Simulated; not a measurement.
# Ta/BP/Ta: the effect of an inserted layer, part 3 of 7

What does a monolayer at the interface do to tunnelling in Ta/BP/Ta? Both electrodes are Ta bcc(001); the barrier is BP zinc blende(001) (B and B faces). In the first transport cell, after relaxation, the nearest pair of electrode and barrier is Ta–B at 2.46 Å, at a slant, at the lower face and Ta–B at 2.46 Å, at a slant, at the upper one. Added layers are forced onto the same net, whatever their own spacing. All share a net of side 3.31 Å, which strains the lower electrode by +0.0 % and the barrier by +2.9 %, against typed lattice constants near PBE's. The first steps treat the bulk electrodes alone.

PBE DFT, plane waves, PAW files (the session's first sound run).

So far. Step 3 (Relaxation, 17 atoms): The largest force component on a free atom ends at 0.018 eV/Å. At one or more of this run's solves the program warned of density in the dipole ramp over its bound, where dipole, forces and levels can be off.

## (4) Transmission over a wide range of energy, inserted clean, atomic planes in the barrier 9

This step: PBE DFT, plane waves, PAW files; ballistic transmission by layer matching between semi-infinite leads.

System of this step: Ta/BP/Ta. The cell holds 31 atoms: 22 Ta, 5 B and 4 P. Its edges and angles: a = 3.310 Å, b = 3.310 Å, c = 58.068 Å, α = 90.0°, β = 90.0°, γ = 90.0°. Regions: left electrode, 11 atoms (11 Ta); barrier, 9 atoms (5 B and 4 P); right electrode, 11 atoms (11 Ta). Vacuum lies along c.

The relaxed core is set between ideal electrode layers (this cell holds 9 atomic planes between the electrodes; where that differs from the relaxed slab, whole periods were copied in or cut out without a new relaxation), which the solver continues as semi-infinite leads. A wide energy window on a coarse mesh (10×10) shows where the Fermi level lies against the barrier's bands; the projected density of states shows how far the metals' states reach in.

File input.yaml:

```yaml
crystal:
  lattice:
    - [3.31, 0.0, 0.0]
    - [0.0, 3.31, 0.0]
    - [0.0, 0.0, 58.0679381118]
  atoms:
    - { symbol: Ta, position: [0.0, 0.0, 0.1205484511] }
    - { symbol: Ta, position: [0.5, 0.5, 0.149273888] }
    - { symbol: Ta, position: [0.0, 0.0, 0.177999325] }
    - { symbol: Ta, position: [0.5, 0.5, 0.2067247619] }
    - { symbol: Ta, position: [0.0, 0.0, 0.2354501988] }
    - { symbol: Ta, position: [0.5, 0.5, 0.2641756357] }
    - { symbol: Ta, position: [0.0, 0.0, 0.2929010726] }
    - { symbol: Ta, position: [0.5, 0.5, 0.3216265095] }
    - { symbol: Ta, position: [0.0, 0.0, 0.3503519464] }
    - { symbol: Ta, position: [0.5, 0.5, 0.3790773834] }
    - { symbol: Ta, position: [0.0, 0.0, 0.408670758] }
    - { symbol: B, position: [0.5, 0.5, 0.421764878] }
    - { symbol: P, position: [0.0, 0.5, 0.4430838097] }
    - { symbol: B, position: [0.0, 0.0, 0.4619000864] }
    - { symbol: P, position: [0.5, 0.0, 0.480819516] }
    - { symbol: B, position: [0.5, 0.5, 0.500000004] }
    - { symbol: P, position: [0.0, 0.5, 0.5191804919] }
    - { symbol: B, position: [0.0, 0.0, 0.5380999202] }
    - { symbol: P, position: [0.5, 0.0, 0.5569161954] }
    - { symbol: B, position: [0.5, 0.5, 0.578235127] }
    - { symbol: Ta, position: [0.0, 0.0, 0.5913292465] }
    - { symbol: Ta, position: [0.5, 0.5, 0.6209226166] }
    - { symbol: Ta, position: [0.0, 0.0, 0.6496480536] }
    - { symbol: Ta, position: [0.5, 0.5, 0.6783734905] }
    - { symbol: Ta, position: [0.0, 0.0, 0.7070989274] }
    - { symbol: Ta, position: [0.5, 0.5, 0.7358243643] }
    - { symbol: Ta, position: [0.0, 0.0, 0.7645498012] }
    - { symbol: Ta, position: [0.5, 0.5, 0.7932752381] }
    - { symbol: Ta, position: [0.0, 0.0, 0.822000675] }
    - { symbol: Ta, position: [0.5, 0.5, 0.850726112] }
    - { symbol: Ta, position: [0.0, 0.0, 0.8794515489] }
kpoints:
  mp_grid: { grid: [8, 8, 1] }
scf:
  occupations: { method: fermi_dirac, width: 0.1 }
  max_iter: 150
hamiltonian:
  xc: pbe
output:
  transmission:
    kmesh: [10, 10]
    e_range: [-4, 2]
    de: 0.1
    leads: [[4, 5], [25, 26]]
  dos: { projected: true, e_range: [-6, 5], de: 0.05 }
  write_potential: true
  write_density: true
  volumetric_format: npy
```

On the command line:

```console
> dft run input.yaml --threads 4 --pin off --max-ram 12288MiB --backend cpu --events-out ev --progress --plain --runs-dir out
```

Numbers of over 12 decimals in the logs are rounded to 6 here.

The log of the run:

```text
[...]
Crystal: 31 atoms, lattice volume = 636.198 Å³
Basis set: ecut = 420 eV, 12563 PW (Γ)
Bands: 193, of which v1, the nominal top of the filled ones, is band 161 counted from 1 (160 counted from 0)
Symmetry: 8 space group operations
[...]
k-points: 15 of 64
[...]
SCF iter   1: F=—  HF=-222312.713783 eV  |F-HF|=—  |Δ(HF+E_count)|=         —  Δρ=1.33e-2  dr2=1.10e2  ethr=1.77e-3  ⟨swp⟩=10.0  Hψ=15070  notcnv=0  defer=31
[...]
SCF iter   9: F=-222311.455989 eV  HF=-222311.455989 eV  |F-HF|=4.05e-8  |Δ(HF+E_count)|=   3.73e-9  Δρ=2.29e-6  dr2=9.61e-8  ethr=3.12e-11  ⟨swp⟩=20.5  Hψ=14485  notcnv=0
SCF 1 converged in 9 iterations: F = -222311.455989 eV  dr2 = 9.61e-8
[...]
transmission: 215 of 2124 steps passed
transmission: 427 of 2124 steps passed
[...]
transmission: 2124 of 2124 steps passed
WARN: The output density's exchange-correlation potential varies sharply where the density is thin. Do not read a vacuum level from v_tot or v_xc, or from such a field of the output density. On a cell that repeats whose density bears no net charge and no dipole along the vacuum's axis use v_es (v_loc + v_h of the components); under efield.dipole_correction with no amplitude use v_es + v_field, which holds any externa [...]
SCF converged after 9 iterations
Free energy (F): -222311.455989 eV
[...]
Internal energy: -222310.581210 eV  (E = F + TS)
E sigma→0 (E₀):  -222311.018600 eV
Entropy (-TS):   -0.874779 eV (-28.219 meV/atom)
Fermi energy:    12.544832 eV
[...]
--- Band table (eV; the first three rows and the last of 15) ---
  k-point 0: bands = [... 157 lower, 13.2069, 13.2075, 13.2075, 13.2209, 13.2209, 13.2231, 13.2279, 13.2279, ... 28 higher]
  k-point 1: bands = [... 157 lower, 12.9011, 12.9771, 13.0079, 13.0966, 13.1004, 13.1125, 13.1320, 13.2227, ... 28 higher]
  k-point 2: bands = [... 157 lower, 12.5739, 12.6566, 12.7028, 12.7044, 12.9275, 12.9457, 12.9648, 12.9846, ... 28 higher]
  k-point 14: bands = [... 157 lower, 12.4738, 12.5013, 12.5013, 13.0794, 13.1631, 13.1631, 13.1864, 13.1864, ... 28 higher]
--- Transmission ---
  basis      : 97 plane waves across, 59 finite elements along
  points     : 36, standing for a mesh of 10 x 10
  energies   : 61 from -4.000000 to 2.000000 eV about the Fermi level, 0.100000 eV apart; the leads are filled to 0.000000 eV, and channels, transmission and decay are at 0.000000 eV
  crystal 0  : Ta1, at the sites [4, 5], period 1.6680 Å, over 16.68 Å; its Hamiltonian steps by up to 20.5 meV
    offset         : up to 0.0000 Å between an atom of the period and one for which it stands
    channels       : 2.270000e0 a spin
    conductance    : none, the energies end too early or step too widely for 300 K: set another output.transmission.e_range or a lower de, or, where they end at an eighth of basis.ecutwfc, a higher one
    slowest decay  : 0.0321 /Å at (0.4000, 0.3000)
[...]
channels       : 2.270000e0 a spin
[...]
slowest decay  : 0.0361 /Å at (0.4000, 0.3000)
  junction   : crystal 0 to crystal 1, 15.20 to 42.59 Å
    transmission   : 2.580675e-2 a spin
[...]
```

Wall time 3.6 min (4 threads of AMD EPYC 7R32 (Zen 2), shared host); peak memory 3.6 GiB; 14 min of CPU time.

The column dr2 measures how far the density is from self-consistency, as an energy; F and HF (Harris–Foulkes) agree once it is small.

This step gave:

| Quantity | Value |
| --- | --- |
| free energy | -222311.4560 eV |
| Fermi energy | 12.54 eV |
| level to which the leads are filled | 0 eV from the Fermi level |
| transmission at the Fermi level (a spin, zone mean) | 0.02581 |
| channels of the lower lead | 2.27 |
| channels of the upper lead | 2.27 |
| potential step in the lower lead | 20.5 meV |
| potential step in the upper lead | 11.7 meV |

One spin. Transmission, zone mean against energy, zero at the Fermi level:

```
energy (eV)  transmission, zone mean
      -4.00                    0.345
      -3.80                    0.304
      -3.70                    0.189
      -3.50                    0.400
      -3.40                    0.277
      -3.20                    0.193
      -3.10                    0.235
      -3.00                    0.198
      -2.90                    0.238
      -2.70                    0.143
      -2.50                    0.119
      -2.40                    0.128
      -2.20                   0.0764
      -2.10                   0.0718
      -1.90                   0.0949
      -1.70                   0.0328
      -1.60                   0.0283
      -1.40                   0.0128
      -1.20                   0.0197
      -1.10                   0.0199
      -0.90                   0.0153
      -0.80                   0.0167
      -0.60                   0.0155
      -0.40                   0.0241
      -0.30                   0.0230
      -0.10                   0.0256
       0.00                   0.0258
       0.10                   0.0312
       0.20                   0.0373
       0.40                   0.0333
       0.50                   0.0327
       0.70                   0.0541
       0.90                   0.0914
       1.00                    0.179
       1.20                    0.109
       1.40                   0.0734
       1.50                   0.0733
       1.70                    0.142
       1.80                    0.214
       2.00                    0.321
```

One spin. Table of open channels, zone mean by energy, zero at the Fermi level:

```
energy (eV)  lower lead  upper lead
      -4.00        1.03        1.03
      -3.70        1.29        1.29
      -3.40        1.45        1.45
      -3.10        1.49        1.49
      -2.90        1.69        1.69
      -2.60        1.23        1.23
      -2.30        0.87        0.87
      -2.00        0.55        0.55
      -1.70        0.75        0.75
      -1.40        1.97        1.97
      -1.10        2.19        2.19
      -0.90        2.23        2.23
      -0.60        2.35        2.35
      -0.30        2.91        2.91
       0.00        2.27        2.27
       0.30        1.75        1.75
       0.60        1.47        1.47
       0.90        1.02        1.02
       1.10        0.78        0.78
       1.40         0.7         0.7
       1.70        1.12        1.12
       2.00        1.56        1.56
```

Transmission over k1 and k2. At 0.0000 eV from the Fermi level.

Ten even steps from '_' (0.000) to '@' (0.133):
```
________::__::______
______..__--__..____
____..__@@::@@__..__
**::__@@__..__@@__::
____--::..__..::--__
**::__@@__..__@@__::
____..__@@::@@__..__
______..__--__..____
________::__::______
________**__**______
```
Columns: k1 (b1) from -0.5 to 0.4; rows upwards: k2 (b2) from -0.5 to 0.4.

Open channels of the lower lead over k1 and k2. At 0.0000 eV from the Fermi level.

Ten even steps from '0' (0.00) to '9' (5.00):
```
4406898604
0022666220
4624666426
8866222668
8966222669
8866222668
4624666426
0022666220
4406898604
4404888404
```
Columns: k1 (b1) from -0.5 to 0.4; rows upwards: k2 (b2) from -0.5 to 0.4.

Projected DOS an atom over height of the atomic layer and energy from the Fermi level. Layers: Ta Ta Ta Ta Ta Ta Ta Ta Ta Ta Ta B P B P B P B P B Ta Ta Ta Ta Ta Ta Ta Ta Ta Ta Ta; projections on atoms miss part of the total, and the computed bands can run out at the top of the range; a column is the mean of 2 neighbouring layers, the last of those left over.

Values in states/eV, 22 rows by 16 columns, each cell a mean:
```
0.96 0.66 0.76 0.63 0.84 0.55 0.35 0.36 0.38 0.28 0.86 0.73 0.69 0.67 0.76 1.12
1.27 0.62 0.62 0.57 0.72 0.57 0.36 0.30 0.33 0.30 0.84 0.57 0.57 0.63 0.76 1.72
0.60 0.33 0.33 0.35 0.46 0.36 0.24 0.22 0.22 0.19 0.55 0.38 0.33 0.30 0.36 0.87
0.77 0.26 0.17 0.22 0.49 0.64 0.41 0.33 0.37 0.31 0.80 0.28 0.22 0.20 0.34 1.16
1.37 0.46 0.35 0.34 0.48 0.56 0.30 0.19 0.27 0.25 0.68 0.44 0.33 0.37 0.57 2.13
1.74 0.74 0.73 0.73 0.58 0.37 0.15 0.07 0.11 0.16 0.59 0.64 0.76 0.73 0.79 2.64
1.08 1.13 1.29 1.25 0.87 0.41 0.13 0.05 0.08 0.14 0.77 1.04 1.32 1.28 0.92 1.28
1.36 1.54 1.77 1.69 1.30 0.53 0.13 0.05 0.09 0.15 1.01 1.56 1.75 1.72 1.26 1.61
1.35 1.45 1.38 1.44 1.38 0.60 0.11 0.05 0.08 0.17 1.08 1.53 1.37 1.41 1.28 1.61
1.46 1.62 1.52 1.55 1.47 0.59 0.08 0.04 0.05 0.19 1.05 1.63 1.53 1.53 1.56 1.56
1.45 1.49 1.53 1.45 1.23 0.65 0.09 0.05 0.06 0.19 1.12 1.39 1.46 1.54 1.45 1.40
1.11 0.46 0.43 0.48 0.96 0.63 0.13 0.09 0.10 0.24 1.04 0.62 0.48 0.42 0.75 1.18
0.64 0.46 0.41 0.57 0.89 0.81 0.24 0.18 0.20 0.48 1.02 0.64 0.47 0.44 0.60 0.56
0.96 0.94 1.05 0.90 0.75 0.43 0.15 0.21 0.20 0.24 0.61 0.83 0.97 1.03 1.00 0.83
1.17 1.00 0.98 0.97 0.97 0.68 0.21 0.34 0.31 0.39 0.83 0.99 0.99 0.95 1.13 1.11
0.76 0.84 0.80 0.82 0.74 0.48 0.26 0.44 0.38 0.32 0.60 0.82 0.82 0.81 0.83 0.70
0.54 0.66 0.60 0.62 0.48 0.46 0.39 0.63 0.47 0.41 0.48 0.54 0.61 0.61 0.68 0.41
0.40 0.48 0.46 0.45 0.45 0.50 0.39 0.53 0.45 0.46 0.49 0.43 0.45 0.46 0.48 0.34
0.27 0.32 0.30 0.30 0.36 0.45 0.47 0.51 0.48 0.50 0.40 0.30 0.31 0.30 0.31 0.23
0.21 0.23 0.23 0.22 0.28 0.38 0.49 0.59 0.54 0.45 0.34 0.23 0.23 0.24 0.23 0.18
0.14 0.14 0.15 0.15 0.18 0.38 0.52 0.59 0.58 0.46 0.28 0.15 0.15 0.15 0.15 0.12
0.12 0.10 0.09 0.11 0.14 0.30 0.50 0.45 0.56 0.39 0.21 0.12 0.09 0.09 0.13 0.09
```
Columns: height of the atomic layer (Å) from 7.83 to 51.1 (not evenly spaced); rows upwards: energy from the Fermi level (eV) from -6 to 2.55.

At the Fermi level the transmission is 0.026, as a zone mean for one spin on this coarse mesh. At the Fermi level the layers of this cell's barrier hold from 0.051 to 0.16 states an eV and atom: none is empty there, through tails of the electrodes' states or through bands of its own. In the worse lead the potential repeats within 20 meV, which the program lets pass.

## (5) Conductance, inserted clean, atomic planes in the barrier 9

The conductance needs T(E) within ten thermal energies of the Fermi level, on steps under 1.5 kT, and a finer mesh (22×22), since the current can rest on few wavevectors.

Changes to input.yaml since step 4:

```diff
@@ -46,9 +46,5 @@
   transmission:
-    kmesh: [10, 10]
-    e_range: [-4, 2]
-    de: 0.1
+    kmesh: [22, 22]
+    e_range: [-0.26, 0.27]
+    de: 0.0375
     leads: [[4, 5], [25, 26]]
-  dos: { projected: true, e_range: [-6, 5], de: 0.05 }
-  write_potential: true
-  write_density: true
-  volumetric_format: npy
```

The log of the run:

```text
[...]
Crystal: 31 atoms, lattice volume = 636.198 Å³
Basis set: ecut = 420 eV, 12563 PW (Γ)
Bands: 193, of which v1, the nominal top of the filled ones, is band 161 counted from 1 (160 counted from 0)
Symmetry: 8 space group operations
[...]
k-points: 15 of 64
[...]
SCF iter   1: F=—  HF=-222312.713783 eV  |F-HF|=—  |Δ(HF+E_count)|=         —  Δρ=1.33e-2  dr2=1.10e2  ethr=1.77e-3  ⟨swp⟩=10.0  Hψ=15070  notcnv=0  defer=31
[...]
SCF iter   9: F=-222311.455989 eV  HF=-222311.455989 eV  |F-HF|=4.05e-8  |Δ(HF+E_count)|=   3.73e-9  Δρ=2.29e-6  dr2=9.61e-8  ethr=3.12e-11  ⟨swp⟩=20.5  Hψ=14485  notcnv=0
SCF 1 converged in 9 iterations: F = -222311.455989 eV  dr2 = 9.61e-8
[...]
transmission: 764 of 7632 steps passed
transmission: 1530 of 7632 steps passed
[...]
transmission: 7632 of 7632 steps passed
SCF converged after 9 iterations
Free energy (F): -222311.455989 eV
[...]
Internal energy: -222310.581210 eV  (E = F + TS)
E sigma→0 (E₀):  -222311.018600 eV
Entropy (-TS):   -0.874779 eV (-28.219 meV/atom)
Fermi energy:    12.544832 eV
[...]
--- Band table (eV; the first three rows and the last of 15) ---
  k-point 0: bands = [... 157 lower, 13.2069, 13.2075, 13.2075, 13.2209, 13.2209, 13.2231, 13.2279, 13.2279, ... 28 higher]
  k-point 1: bands = [... 157 lower, 12.9011, 12.9771, 13.0079, 13.0966, 13.1004, 13.1125, 13.1320, 13.2227, ... 28 higher]
  k-point 2: bands = [... 157 lower, 12.5739, 12.6566, 12.7028, 12.7044, 12.9275, 12.9457, 12.9648, 12.9846, ... 28 higher]
  k-point 14: bands = [... 157 lower, 12.4738, 12.5013, 12.5013, 13.0794, 13.1631, 13.1631, 13.1864, 13.1864, ... 28 higher]
--- Transmission ---
  basis      : 97 plane waves across, 53 finite elements along
  points     : 144, standing for a mesh of 22 x 22
  filling    : by the input's occupations and mesh, since the crystals that have channels conduct as metals do. If one of these is a semiconductor, that mesh has misplaced its level
[...]
filled         : 16.7 meV over the level at which it is neutral
    channels       : 2.502066e0 a spin
    conductance    : 1.7687e15 S/m² at 300 K; may be off by some 0.0 % by where its bands' edges are placed, 3.9 % from the k-mesh, 1.3 % from the distance to neutral
    slowest decay  : 0.0271 /Å at (0.2727, 0.4545)
[...]
filled         : 18.0 meV over the level at which it is neutral
    channels       : 2.502066e0 a spin
[...]
slowest decay  : 0.0301 /Å at (0.2727, 0.4545)
  junction   : crystal 0 to crystal 1, 15.20 to 42.59 Å
    transmission   : 3.257505e-2 a spin
    conductance    : 2.3798e13 S/m² at 300 K (2.2174e13 on every other point, 2.3923e13 on every other energy)
    error estimate : 0.5 % from the energy spacing and 8.4 % from band edges of the leads and from resonances (wavevectors taken as independent; lower de), 15.8 % from the k-mesh, 48.7 % from the steps of its leads' Hamiltonians or their offsets (lay more layers), 2.7 % from the distance to neutral
    resistance     : 4.1454e-2 Ω µm² beyond half of each lead's own
```

The job ended after 7 min (4 threads; peak memory 3.1 GiB; 25 min of CPU time).

This step gave:

| Quantity | Value |
| --- | --- |
| transmission at the Fermi level (a spin, zone mean) | 0.03258 |
| channels of the lower lead | 2.502 |
| channels of the upper lead | 2.502 |
| ballistic conductance of the lower lead | 1.77e15 S/m² |
| ballistic conductance of the upper lead | 1.77e15 S/m² |
| junction conductance | 2.38e13 S/m² |
| error estimates by source, in the log's order | 0.5, 8.4, 15.8, 48.7, 2.7 % |
| resistance-area product beyond the leads | 0.04145 Ω um² |

One spin. Table of transmission, zone mean by energy, zero at the Fermi level:

```
energy (eV)  transmission, zone mean
     -0.260                   0.0234
     -0.223                   0.0271
     -0.185                   0.0279
     -0.147                   0.0274
     -0.110                   0.0303
     -0.072                   0.0371
     -0.035                   0.0384
      0.003                   0.0326
      0.040                   0.0297
      0.077                   0.0299
      0.115                   0.0358
      0.152                   0.0322
      0.190                   0.0392
      0.228                   0.0404
      0.265                   0.0395
```

One spin. Table of open channels, zone mean by energy, zero at the Fermi level:

```
energy (eV)  lower lead  upper lead
     -0.260        3.02        3.01
     -0.223        2.96        2.96
     -0.185        2.86        2.86
     -0.147        2.70        2.70
     -0.110        2.66        2.66
     -0.072        2.58        2.58
     -0.035        2.57        2.57
      0.003        2.50        2.50
      0.040        2.42        2.42
      0.077        2.31        2.31
      0.115        2.21        2.21
      0.152        2.15        2.15
      0.190        2.11        2.11
      0.228        2.03        2.03
      0.265        2.01        2.01
```

Transmission over k1 and k2. At 0.0025 eV from the Fermi level; zeros and values more than six decades under the largest are shown at that floor.

log10 of the mean of each cell. Values, 12 rows by 16 columns:
```
-3.8 -3.7 -3.7 -3.6 -3.0 -1.5 -1.1 -1.6 -2.1 -1.5 -1.1 -1.9 -3.2 -3.5 -3.7 -3.7
-3.5 -3.7 -4.1 -4.3 -2.4 -1.5 -1.4 -1.6 -1.6 -1.7 -1.4 -1.7 -2.7 -4.6 -4.1 -3.6
-3.1 -3.3 -3.1 -2.2 -1.9 -2.0 -1.6 -1.1 -1.3 -1.2 -1.9 -1.9 -2.0 -2.4 -3.4 -3.2
-1.7 -1.5 -1.5 -1.7 -2.2 -1.7 -1.1 -0.9 -1.2 -0.9 -1.2 -2.0 -2.1 -1.6 -1.5 -1.6
-1.2 -1.2 -1.4 -1.7 -1.3 -1.0 -0.9 -1.0 -1.4 -0.9 -1.0 -1.0 -1.4 -1.7 -1.3 -1.2
-2.0 -2.0 -1.7 -1.3 -1.2 -1.2 -1.3 -1.5 -1.9 -1.5 -1.2 -1.2 -1.2 -1.4 -1.9 -2.0
-1.4 -1.5 -1.7 -1.4 -1.1 -0.9 -0.9 -1.1 -1.6 -1.0 -1.0 -0.9 -1.1 -1.5 -1.7 -1.5
-1.3 -1.2 -1.3 -1.8 -1.9 -1.3 -1.0 -1.0 -1.3 -0.9 -1.1 -1.5 -2.0 -1.6 -1.2 -1.2
-2.5 -2.4 -2.1 -1.9 -2.0 -2.2 -1.3 -1.0 -1.3 -1.0 -1.6 -2.2 -1.9 -1.9 -2.2 -2.4
-3.6 -3.7 -4.5 -3.0 -2.1 -1.6 -1.7 -1.4 -1.4 -1.5 -1.7 -1.7 -2.2 -3.5 -4.6 -3.5
-3.6 -3.7 -3.9 -4.4 -3.1 -1.4 -1.2 -1.7 -1.9 -1.6 -1.1 -1.8 -3.3 -4.2 -3.8 -3.7
-4.1 -3.8 -3.5 -3.6 -2.8 -1.6 -1.1 -1.5 -2.2 -1.4 -1.2 -2.1 -3.1 -3.5 -3.5 -3.9
```
Columns: k1 (b1) from -0.5 to 0.455; rows upwards: k2 (b2) from -0.5 to 0.455.

G = 2.4e13 S/m² (1/G = 0.0420 Ω µm²). The largest error estimate is 49 %, from the leads' potential steps. In the worse lead the potential repeats within 20 meV, which the program lets pass, though it still puts 49 % of error on the junction's conductance through them. By hand, Landauer's formula with T at one energy: G = (e²/h) ΣT / A = 3.874e-5 S × 0.0652 / 10.96 Å² = 2.3e13 S/m², with T summed over both spins. The printed value averages T over the Fermi window and is 1.0 times this.

(Continued in part 4 of 7.)

[Logs are printed without paths, hosts, clocks, repeated set-up lines and the standing remarks that a program may print on its own settings, such as how far it seeks lower states.]

[Hosts, paths, dates, database ids (printed as entryN), source tags and the programs' standing remarks are cut or masked in the printed files.]
